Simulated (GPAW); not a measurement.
# Quasiparticle gap of GeS (puckered monolayer (GeS type)) in GPAW, part 2 of 2

Wanted: ground state, empty states, screening and self-energy for GeS (puckered monolayer (GeS type)).

GPAW 26.7.0; LDA and many-body steps on it, plane waves. Known limits of the many-body steps: not at the basis limit; no spin-orbit coupling.

So far. Step 3 (Ground state): The gap is indirect, with the least direct gap 0.17 eV higher. Step 4 (Empty states on the mesh, 6×6×1 mesh, 213 bands): On this mesh the gap is 1.495 eV. The earlier step found 1.147 eV, so this mesh misses an edge.

### 5. Screening and self-energy, 6×6×1 mesh, 94 bands, screening to 36 eV

G0W0 replaces the xc potential by the self-energy, built once from these orbitals. Only a window of levels is corrected, while the sums run over the empty bands that the input names.

This step: G0W0 on LDA, plane waves, PAW.

run.py reads:

```python
import json
import numpy as np
from gpaw.mpi import world
from gpaw.response.g0w0 import G0W0

gw = G0W0('full.gpw',
    filename='gw',
    kpts=[0, 8],
    bands=(8, 12),
    ecut=36,
    nbands=94,
    truncation='2D',
    integrate_gamma='sphere',
    q0_correction=True,
    frequencies={'type': 'nonlinear', 'domega0': 0.15, 'omega2': 15.0},
    eta=0.1,
    nblocksmax=True)
gw.calculate()
res = {mode: {k: v for k, v in r.items() if k != 'sigma_eskwn'}
       for mode, r in gw.all_results.items()}

if world.rank == 0:
    with open('result.json', 'w') as f:
        json.dump(res, f, default=lambda x: x.tolist())
```

Started as:

```bash
$ mpirun -n 4 gpaw python run.py
```

Numbers of over 12 decimals in the logs are rounded to 6 here.

The program printed:

```text
Using integrator: PointIntegrator
NonLinearFrequencyDescriptor(from 0.000 to 47.511 eV, 138 points)
Nonperiodic BCs:  [False False  True]
Using integrator: PointIntegrator
NonLinearFrequencyDescriptor(from 0.000 to 47.511 eV, 138 points)
Nonperiodic BCs:  [False False  True]
Applying analytical 2D correction to W:
    Evaluating Gamma point contribution to W on a 19x19x1 grid
  ___  _ _ _
 |   || | | |
 | | || | | |
 |__ ||_____|
 |___|

BZ k-points: Symmetries present (total): 2

  [... matrices ...]
36 k-points: 6 x 6 x 1 Monkhorst-Pack grid + [1/12,1/12,0.000000]
16 k-points in the irreducible part of the Brillouin zone
       k-points in crystal coordinates                weights
   0:     0.00000000    0.00000000    0.00000000          1/36
   1:     0.00000000    0.16666667    0.00000000          2/36
   2:     0.00000000    0.33333333    0.00000000          2/36
   3:     0.00000000    0.50000000    0.00000000          1/36
   4:     0.16666667    0.00000000    0.00000000          2/36
   5:     0.16666667    0.16666667    0.00000000          4/36
   6:     0.16666667    0.33333333    0.00000000          4/36
   7:     0.16666667    0.50000000    0.00000000          2/36
   8:     0.33333333    0.00000000    0.00000000          2/36
   9:     0.33333333    0.16666667    0.00000000          4/36
          ...
  15:     0.50000000    0.50000000    0.00000000          1/36

Distributing spins, k-points and bands (1 x 2 x 4) over 1 process
Number of blocks: 4

Quasi particle states:
k-points (IBZ indices): [0, 8]
Band range: (8, 12)
  [... matrices ...]
Computational parameters:
Plane wave cut-off: 36 eV
Number of bands: 94
Coulomb cutoff: 2D
Broadening: 0.1 eV

fxc modes: GW
Kernel: RPA
Using full-frequency real axis integration
Summing all q:

Calculating screened Coulomb potential
2D Coulomb truncation
NonLinearFrequencyDescriptor(from 0.000 to 47.511 eV, 138 points)
Removing empty qpoint cache files...

Calculating chi0 body with:
    Ground state adapter containing:
    Number of spins: 1
    Number of kpoints: 36
    Number of irreducible kpoints: 16
    Number of completely occupied states: 10
    Number of partially occupied states: 10
    Occupied states memory: 4.2724609375 M / cpu

    Linear response parametrization:
    q_c: [1.3877787807814457e-17, 1.3877787807814457e-17, 0.0]
    Number of frequency points: 138
    Planewave cutoff: 36.0
    Number of bands: 94
    Number of planewaves: 93
    Broadening (eta): 0.1
    comm.size: 4
    kncomm.size: 1
    blockcomm.size: 4

    Memory estimate of potentially large arrays:
        chi0_wGG: 4.553078 M / cpu
Integrating chi0 body.

Symmetries of q_c:
    Direct symmetries (Uq -> q): 2
    Indirect symmetries (TUq -> q): 2
In total 4 allowed symmetries.

  [... matrices ...]
16 groups of equivalent kpoints. 55.555556% reduction.

Integral kind: spectral function
Integrating chi0 head and wings.

Symmetries of q_c:
    Direct symmetries (Uq -> q): 2
    Indirect symmetries (TUq -> q): 2
In total 4 allowed symmetries.

  [... matrices ...]
16 groups of equivalent kpoints. 55.555556% reduction.

Integral kind: spectral function wings

Calculating chi0 body with:
    Ground state adapter containing:
    Number of spins: 1
    Number of kpoints: 36
    Number of irreducible kpoints: 16
    Number of completely occupied states: 10
    Number of partially occupied states: 10
[... the further q-points ...]

Results:
f:      Occupation numbers
eps:     KS-eigenvalues [eV]
vxc:     KS vxc [eV]
exx:     Exact exchange [eV]
sigma:   Self-energies [eV]
dsigma:  Self-energy derivatives
Z:       Renormalization factors
qp:      QP-energies [eV]

k-point 0 (0): (0.000, 0.000, 0.000)                GW
band       f     eps     vxc     exx   sigma  dsigma       Z      qp
                                                                   GW
   8   1.000  -2.529 -15.192 -17.668   2.579  -0.411   0.709  -2.455
   9   1.000  -0.841 -15.507 -17.296   1.944  -0.376   0.727  -0.728
  10   0.000   1.161 -10.048  -6.236  -2.651  -0.328   0.753   2.036
  11   0.000   2.483 -11.135  -6.558  -3.281  -0.333   0.750   3.455

k-point 1 (8): (0.333, 0.000, 0.000)                GW
band       f     eps     vxc     exx   sigma  dsigma       Z      qp
                                                                   GW
   8   1.000  -1.410 -14.407 -15.775   1.550  -0.385   0.722  -1.279
   9   1.000  -0.334 -15.900 -16.544   1.149  -0.350   0.741   0.040
  10   0.000   1.340 -13.107  -9.123  -2.532  -0.333   0.750   2.430
  11   0.000   1.796 -10.536  -6.422  -2.824  -0.337   0.748   2.761
```

Elapsed: 59 s, on 4 MPI ranks of Arm Neoverse V1, shared host; peak memory 1.6 GiB.

This step gave:

```
G0W0 gap on the points computed              : 1.996 eV
least direct G0W0 gap on the computed points : 2.390 eV
Z at the valence top                         : 0.7405
Z at the conduction bottom                   : 0.7531
starting gap on the mesh                     : 1.495 eV
k of the valence top                         : 0.3333, 0, 0
k of the conduction bottom                   : 0, 0, 0
```

The gap on the mesh goes from 1.50 eV to 2.00 eV, a correction of +0.50 eV. The start differs from the 1.15 eV found before because the two sample other k points.

Limits: finite bands, cutoff and mesh; no spin-orbit coupling. v1 is the top filled band, c1 the lowest empty one. Levels before and after the correction, in eV, zero at the valence-band top of each column:

```
           conduction bottom  valence top
Kohn-Sham               1.50         0.00
     G0W0               2.00         0.00
```

```csv
,level,energy (eV)
Kohn-Sham,Γ v2,-2.195
Kohn-Sham,Γ v1,-0.507
Kohn-Sham,Γ c1,1.495
Kohn-Sham,Γ c2,2.817
Kohn-Sham,(0.333 0 0) v2,-1.076
Kohn-Sham,(0.333 0 0) v1,0.000
Kohn-Sham,(0.333 0 0) c1,1.674
Kohn-Sham,(0.333 0 0) c2,2.130
G0W0,Γ v2,-2.495
G0W0,Γ v1,-0.768
G0W0,Γ c1,1.996
G0W0,Γ c2,3.415
G0W0,(0.333 0 0) v2,-1.319
G0W0,(0.333 0 0) v1,0.000
G0W0,(0.333 0 0) c1,2.390
G0W0,(0.333 0 0) c2,2.721
```

### 6. Where the time went

Times are wall times on 4 MPI ranks of Arm Neoverse V1, shared host, good to a factor of about two.

| step | time | share | memory (GiB) |
| --- | --- | --- | --- |
| relaxation | 3.4 min | 49 % | 1.2 |
| ground state | 12 s | 3 % | 0.75 |
| empty states on the mesh | 2.3 min | 34 % | 1.2 |
| screening and self-energy | 59 s | 14 % | 1.6 |

### 7. Outcome

```
LDA gap                              : 1.15 eV, indirect
G0W0 gap on the mesh                 : 2.00 eV
G0W0 gap over the zone (rigid shift) : 1.65 eV
GW settings                          : 6×6×1 mesh, 94 bands, screening to 36 eV, full frequency, Hilbert transform
known limits                         : not at the basis limit; no spin-orbit coupling
```

In words: G0W0 moves the gap on the mesh from 1.50 eV to 2.00 eV (+0.50 eV), with Z of 0.74 and 0.75 at the edges. The mesh misses the band edges by 0.35 eV in all; a rigid shift gives 1.65 eV for the zone. Only 2 of the mesh's irreducible points were corrected, so a valley elsewhere could overtake. Bands and cutoff are finite, so the gap is not at the basis limit. The miss can reach some tenths of an eV and take either sign; the mesh is an error of its own. These stock PAW sets were not made for GW; the filled d or f shell of Ge lies in the frozen core, which bears on start and correction. In the G0W0 run levels were corrected at 2 k points alone, so a gap called «on the mesh» is the least over those, and an edge elsewhere would be missed. A denser mesh or path gives a starting gap of 1.15 eV: the GW mesh misses a band edge, so its gaps are not the fundamental one. Mesh or cutoff lie under what a gap needs, so these runs test behaviour and cost; their gaps are not to be quoted. The many-body steps are scalar-relativistic: spin-orbit coupling is not in them.

[Paths, hosts, dates, memory and timing lines, banners, echoed tables and standing remarks are left out of the program output.]

[Logs are printed without paths, hosts, clocks, repeated set-up lines and the standing remarks that a program may print on its own settings, such as how far it seeks lower states.]

[Runs of the session that timed out or met a known fault of the program may be left out.]

[Hosts, paths, dates, database ids (printed as entryN), source tags and the programs' standing remarks are cut or masked in the printed files.]
